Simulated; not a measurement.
# Screened interactions in TaSe2 (1T sheet)

Aim: U, U′ and J for the Ta t2g shell of TaSe2 (1T sheet).

Main program and level: unnamed code; non-magnetic PBE, then constrained RPA, plane waves, PAW.

This is a report of a sequence of runs, with most program output left out.

**1. Set-up**

The cell holds 3 atoms: 1 Ta and 2 Se. Its edges and angles: a = 3.530 Å, b = 3.530 Å, c = 29.947 Å, α = 90.0°, β = 90.0°, γ = 120.0°. Vacuum lies along c.

The structure was relaxed with PBE. The structure was generated from a model, not taken from a measurement. At the settings of the band run the largest force is still 0.11 eV/Å. The runs that relaxed it are not among those shown. The program's search for lower electronic states was switched off, so nothing shows that the state found is the lowest. Spin-orbit coupling is left out unless a step names it. The default PAW set here is soft_2. Its files were made with PBE. The Coulomb interaction is cut off across the vacuum.

**2. PBE bands and orbital weights**

This step: DFT, PBE, plane waves, PAW.

input.yaml reads:

```yaml
crystal:
  lattice:
    - [0.0, 2.49599539, 2.49599539]
    - [2.49599539, -2.49599539, 0.0]
    - [17.28985399, 17.28985399, -17.28985399]
  atoms:
    - { symbol: Ta, position: [0.0, 0.0, 0.3184544851] }
    - { symbol: Se, position: [0.3333333333, 0.6666666667, 0.3729019953] }
    - { symbol: Se, position: [0.6666666667, 0.3333333333, 0.2640069748] }
  periodic: [true, true, false]
kpoints:
  mp_grid: { grid: [12, 12, 1] }
  band_path:
    path:
      - [0.0, 0.0, 0.0]
      - [0.5, 0.0, 0.0]
      - [0.33333333, 0.33333333, 0.0]
      - [0.0, 0.0, 0.0]
    npoints: 10
hamiltonian:
  xc: pbe
scf:
  occupations: { method: gaussian, width: 0.08 }
  n_extra_bands: 19
  max_iter: 150
  lower_state_search: "off"
output:
  eigenvalues: true
  forces: true
  stress: true
  fatbands: true
  write_density: true
  write_potential: true
  elf: true
  volumetric_format: npy
```

Launch:

```sh
$ dft run input.yaml --threads 4 --pin off --max-ram 14745MiB --backend cpu --events-out ev --progress --plain --runs-dir out
```

Wall time 11 s (4 threads of Arm Neoverse V1, shared host); peak memory 0.77 GiB; 42 s of CPU time.

Electronic bands along the path, in eV, zero at the Fermi level:

```tsv
point	band 19	band 20	band 21	band 22	band 23	band 24	band 25	band 26
Γ	-3.27	-2.39	-0.28	-0.28	0.08	0.08	0.21	3.71
halfway	-3.76	-3.11	-1.94	-1.64	-0.51	1.43	1.47	3.04
M	-3.96	-3.38	-2.65	-1.64	-1.03	1.97	2.44	4.03
halfway	-3.83	-3.54	-3.25	-2.73	0.12	1.85	2.05	3.42
K	-4.84	-3.35	-3.35	-3.30	1.15	1.43	1.43	3.86
halfway	-4.08	-3.00	-2.82	-1.86	0.23	0.79	1.98	3.01
Γ	-3.27	-2.39	-0.28	-0.28	0.08	0.08	0.21	3.71
```

Of the projections kept (Ta 5d, Se 4p), the largest for each band there; the rest of the weight can lie on other orbitals:

```tsv
point	band 19	band 20	band 21	band 22	band 23	band 24	band 25	band 26
Γ	Ta 5d 0.57	Se 4p 0.99	Se 4p 0.99	Se 4p 0.99	Ta 5d 0.97	Ta 5d 0.97	Ta 5d 0.69	Se 4p 0.08
M	Se 4p 0.55	Se 4p 0.54	Se 4p 0.95	Se 4p 0.97	Ta 5d 0.75	Ta 5d 1.00	Ta 5d 0.82	Se 4p 0.23
K	Se 4p 0.67	Se 4p 0.68	Se 4p 0.68	Se 4p 0.97	Ta 5d 0.85	Ta 5d 0.69	Ta 5d 0.69	Ta 5d 0.50
Γ	Ta 5d 0.57	Se 4p 0.99	Se 4p 0.99	Se 4p 0.99	Ta 5d 0.97	Ta 5d 0.97	Ta 5d 0.69	Se 4p 0.08
```

Valence density in the ca plane at fractional y = 0.000, with atoms of Ta within 0.2 Å of it. It is the smooth field of the valence electrons, not physical close to the nuclei.

Ten steps, logarithmic in the rise over the least value, from '0' (0.0 e/Å³) to '9' (4.3 e/Å³), each cell a mean:
```
00000000000000000012346999963221000000000000
00000000000000000123345788754321100000000000
00000000000000000133444455444432100000000000
00000000000000001234554433445543210000000000
00000000000000001234554333445543210000000000
00000000000000001234444444444443200000000000
00000000000000000123444676544332100000000000
00000000000000000112346899853321000000000000
00000000000000000012247999963221000000000000
```
Columns run along c (16.0 Å, from fractional 0.02 to 0.56 of the cell), rows up along a (3.5 Å). Atoms in or near the plane, at fractional coordinates: Ta at (0.32, 0.00).

Electrostatic potential energy in the ca plane at fractional y = 0.000, with atoms of Ta within 0.2 Å of it. With pseudopotentials it is smooth inside the atoms' cores, unlike the true potential.

Ten even steps from '0' (-38 eV) to '9' (0 eV), each cell a mean:
```
99999999999999999999973000048999999999999999
99999999999999999999985200268999999999999999
99999999999999999998887655788889999999999999
99999999999999999987778888887788999999999999
99999999999999999987678888887678999999999999
99999999999999999998888877888889999999999999
99999999999999999999887422578899999999999999
99999999999999999999984000058999999999999999
99999999999999999999972000037999999999999999
```
Columns run along c (16.0 Å, from fractional 0.02 to 0.56 of the cell; values clipped at the 3rd and 97th percentile), rows up along a (3.5 Å). Atoms in or near the plane, at fractional coordinates: Ta at (0.32, 0.00).

**3. Constrained RPA: Ta t2g, bands v1 to c2, 6×6×1 mesh, medium accuracy**

Constrained RPA screens the interaction with every transition except those inside the target bands, which a later many-body model would treat itself.

This step: constrained RPA on PBE, plane waves, PAW.

input.yaml, the sections that differ from step 2:

```yaml
kpoints:
  mp_grid: { grid: [12, 12, 1] }
output:
  crpa:
    kmesh: [6, 6, 1]
    target_bands: [v1, c2]
    projections: [{ species: Ta, l: d, shell: 5, orbitals: [dxz, dyz, dxy] }]
  local_orbitals:
    kmesh: [12, 12, 1]
    orbitals: [{ species: Ta, l: d, shell: 5, orbitals: [dxz, dyz, dxy] }]
    window: { bands: [v1, c2] }
    seedname: lo
# crystal, hamiltonian, scf: as in step 2
```

The job ended after 2.7 min (4 threads; peak memory 1.9 GiB).

Numbers from this step:

| Item | Value |
| --- | --- |
| U | 1.600 eV |
| U prime (inter-orbital) | 1.146 eV |
| J | 0.2068 eV |
| bare V | 8.779 eV |
| bare J | 0.3003 eV |
| stated bound on U | 0.001907 eV |
| U over bare V | 0.1823 |
| electrons in the window | 1.0000 |
| head of the constrained inverse dielectric matrix | 0.2974 |
| least eigenvalue of the projection's overlap | 0.5042 |
| target functions | 3 |
| bands in the sums | 50 |
| r.m.s. miss of the model bands | 0.01750 eV |
| width of the target bands | 3.476 eV |
| weight of the projected orbitals in the window | 0.7453 |

On the Ta t2g shell, screening brings the on-site interaction from 8.8 eV down to U = 1.60 eV.

Kanamori averages over each shell's functions. Crpa shells, by row:

```tsv
site	element	shell	orbitals	U (eV)	U' (eV)	J (eV)	bare V (eV)	bare V' (eV)	bare J (eV)	bound on U (eV)
1	Ta	5D	3	1.6	1.146	0.2068	8.779	8.081	0.3003	0.001907
```

Density-density elements U_iijj, eV. U matrix, by row:

```tsv
orbital	Ta1 dxz	Ta1 dyz	Ta1 dxy
Ta1 dxz	1.6	1.146	1.146
Ta1 dyz	1.146	1.6	1.146
Ta1 dxy	1.146	1.146	1.6
```

Exchange elements U_ijji, eV. J matrix, by row:

```tsv
orbital	Ta1 dxz	Ta1 dyz	Ta1 dxy
Ta1 dxz	-	0.207	0.207
Ta1 dyz	0.207	-	0.207
Ta1 dxy	0.207	0.207	-
```

Projected local orbitals of the target window. Electronic bands along the path, in eV, zero at the Fermi level; # counts the bands kept:

```tsv
point	#1	#2	#3
Γ	0.08	0.08	0.21
halfway	-0.51	1.43	1.47
M	-1.03	1.97	2.44
halfway	0.12	1.85	2.05
K	1.15	1.43	1.43
halfway	0.23	0.79	1.98
Γ	0.08	0.08	0.21
```

The same for Kohn-Sham, solved directly:

```tsv
point	#1	#2	#3
Γ	0.08	0.08	0.21
M	-1.03	1.97	2.44
K	1.15	1.43	1.43
Γ	0.08	0.08	0.21
```

Onsite levels, by row:

```tsv
orbital	level less Fermi level (eV)
Ta1 dxz	1.048
Ta1 dyz	1.048
Ta1 dxy	1.048
```

Largest distinct elements between sites. Hoppings, by row:

```tsv
from	to	cell	distance (Å)	t (eV)
Ta1 dxy	Ta1 dxy	0 1 0	3.53	-0.5989
Ta1 dyz	Ta1 dyz	0 -1 0	3.53	0.1463
Ta1 dyz	Ta1 dyz	2 0 0	7.06	-0.0564
Ta1 dxz	Ta1 dyz	-2 -1 0	6.114	-0.054
Ta1 dxz	Ta1 dxz	-3 -3 0	10.59	-0.0523
Ta1 dyz	Ta1 dxz	0 -1 0	3.53	0.0511
Ta1 dxz	Ta1 dxy	1 -2 0	9.339	-0.0327
Ta1 dxy	Ta1 dxz	0 1 0	3.53	0.0288
Ta1 dxz	Ta1 dxz	4 4 0	14.12	-0.026
Ta1 dxz	Ta1 dxz	-5 -5 0	17.65	-0.0171
Ta1 dxy	Ta1 dxz	-2 0 0	7.06	0.0166
Ta1 dxy	Ta1 dxy	-2 -1 0	6.114	0.0147
```

**4. Constrained RPA: Ta t2g + anion p, bands v7 to c2, 6×6×1 mesh, medium accuracy**

input.yaml, the sections that differ from step 3:

```yaml
output:
  crpa:
    kmesh: [6, 6, 1]
    target_bands: [v7, c2]
    projections:
      - { species: Ta, l: d, shell: 5, orbitals: [dxz, dyz, dxy] }
      - { species: Se, l: p, shell: 4 }
  local_orbitals:
    kmesh: [12, 12, 1]
    orbitals:
      - { species: Ta, l: d, shell: 5, orbitals: [dxz, dyz, dxy] }
      - { species: Se, l: p, shell: 4 }
    window: { bands: [v7, c2] }
    seedname: lo
# crystal, kpoints, hamiltonian, scf: as in step 3
```

Wall time 9.4 min (4 threads); peak memory 2.1 GiB.

This step gave:

```
U                                                 : 4.350 eV
U prime (inter-orbital)                           : 3.619 eV
J                                                 : 0.3425 eV
bare V                                            : 11.48 eV
bare J                                            : 0.4594 eV
stated bound on U                                 : 0.01090 eV
U over bare V                                     : 0.3788
electrons in the window                           : 13
head of the constrained inverse dielectric matrix : 0.6916
least eigenvalue of the projection's overlap      : 0.4369
target functions                                  : 9
bands in the sums                                 : 50
r.m.s. miss of the model bands                    : 0.001790 eV
width of the target bands                         : 8.765 eV
weight of the projected orbitals in the window    : 0.9408
```

On the Ta t2g shell, screening brings the on-site interaction from 11.5 eV down to U = 4.35 eV.

Kanamori averages over each shell's functions. Crpa shells, by row:

```tsv
site	element	shell	orbitals	U (eV)	U' (eV)	J (eV)	bare V (eV)	bare V' (eV)	bare J (eV)	bound on U (eV)
1	Ta	5D	3	4.35	3.619	0.3425	11.48	10.5	0.4594	0.0109
2	Se	4P	3	4.606	3.701	0.3338	10.72	9.222	0.5325	0.01174
3	Se	4P	3	4.606	3.701	0.3338	10.72	9.222	0.5325	0.01174
```

Projected local orbitals of the target window. The electronic bands at the labelled points (eV, zero at the Fermi level; # counts the bands kept):

```tsv
point	#3	#4	#5	#6	#7	#8	#9
Γ	-3.27	-2.39	-0.28	-0.28	0.08	0.08	0.21
halfway	-3.76	-3.11	-1.94	-1.64	-0.51	1.43	1.47
M	-3.96	-3.38	-2.65	-1.64	-1.03	1.97	2.44
halfway	-3.83	-3.54	-3.25	-2.73	0.12	1.85	2.05
K	-4.84	-3.35	-3.35	-3.30	1.15	1.43	1.43
halfway	-4.08	-3.00	-2.82	-1.86	0.23	0.79	1.98
Γ	-3.27	-2.39	-0.28	-0.28	0.08	0.08	0.21
```

The same for Kohn-Sham, solved directly:

```tsv
point	#3	#4	#5	#6	#7	#8	#9
Γ	-3.27	-2.39	-0.28	-0.28	0.08	0.08	0.21
M	-3.96	-3.38	-2.65	-1.64	-1.03	1.97	2.44
K	-4.84	-3.35	-3.35	-3.30	1.15	1.43	1.43
Γ	-3.27	-2.39	-0.28	-0.28	0.08	0.08	0.21
```

Onsite levels, by row:

```tsv
orbital	level less Fermi level (eV)
Ta1 dxz	-0.1306
Ta1 dyz	-0.1306
Ta1 dxy	-0.1306
Se2 pz	-3.052
Se2 px	-3.052
Se2 py	-3.052
Se3 pz	-3.052
Se3 px	-3.052
Se3 py	-3.052
```

Largest distinct elements between sites. Hoppings, by row:

```tsv
from	to	cell	distance (Å)	t (eV)
Ta1 dxz	Se3 pz	-1 -1 0	2.61	1.03
Se3 py	Se2 py	1 -1 0	5.22	0.8221
Ta1 dxy	Ta1 dxy	0 1 0	3.53	-0.7245
Se3 py	Se3 py	1 0 0	3.53	0.2678
Se3 px	Se3 pz	1 1 0	3.53	0.2674
Se2 py	Se3 py	-1 0 0	3.846	0.2307
Se2 pz	Se2 py	-1 0 0	3.53	0.2178
Ta1 dxz	Ta1 dyz	0 -1 0	3.53	-0.2173
Ta1 dyz	Ta1 dyz	0 1 0	3.53	0.19
Se3 px	Se2 px	-1 -1 0	5.22	-0.1111
Ta1 dxy	Ta1 dxy	0 -2 0	7.06	0.1046
Se3 py	Ta1 dxz	0 -1 0	4.39	-0.0935
```

**5. The windows together**

Times are wall times on 4 threads of Arm Neoverse V1, shared host, good to a factor of about two.

```tsv
target	bands	functions	width (eV)	bare V (eV)	U (eV)	U′ (eV)	J (eV)	U/V	time
Ta t2g	v1–c2	3	3.48	8.78	1.60	1.15	0.21	0.18	2.7 min
Ta t2g + anion p	v7–c2	9	8.76	11.48	4.35	3.62	0.34	0.38	9.4 min
```

**6. Outcome**

```yaml
ta_t2g: U 1.60 eV, U′ 1.15 eV, J 0.21 eV, bare V 8.8 eV
ta_t2g_anion_p: U 4.35 eV, U′ 3.62 eV, J 0.34 eV, bare V 11.5 eV
method: constrained RPA on non-magnetic PBE, 6×6×1 mesh, static; search for lower states off
```

In words: For Ta t2g, screening cuts the on-site interaction from 8.78 eV to 1.60 eV. U − 2J differs from U′ by +0.04 eV, so the Kanamori relation holds well. U is 0.46 times the width of the target bands. With the window Ta t2g + anion p U becomes 4.35 eV and the bare V 11.48 eV, so U/V goes from 0.18 to 0.38. The parent state is non-magnetic and the interaction static (zero frequency); U depends on the window and the orbitals, so it belongs to this model alone. The bands cross the Fermi level under this constraint, which need not be the crystal's state: magnetic order, correlation or a lattice distortion may open a gap. Spin-orbit coupling, which is strong for atoms this heavy, is left out. A window that holds the anion p bands defines a model with explicit ligands; its U belongs to that model and is not the U of DFT+U.

[Paths, hosts, dates, memory and timing lines, banners, echoed tables and standing remarks are left out of the program output.]

[Logs are printed without paths, hosts, clocks, repeated set-up lines and the standing remarks that a program may print on its own settings, such as how far it seeks lower states.]

[Runs of the session that timed out or met a known fault of the program may be left out.]

[Hosts, paths, dates, database ids (printed as entryN), source tags and the programs' standing remarks are cut or masked in the printed files.]
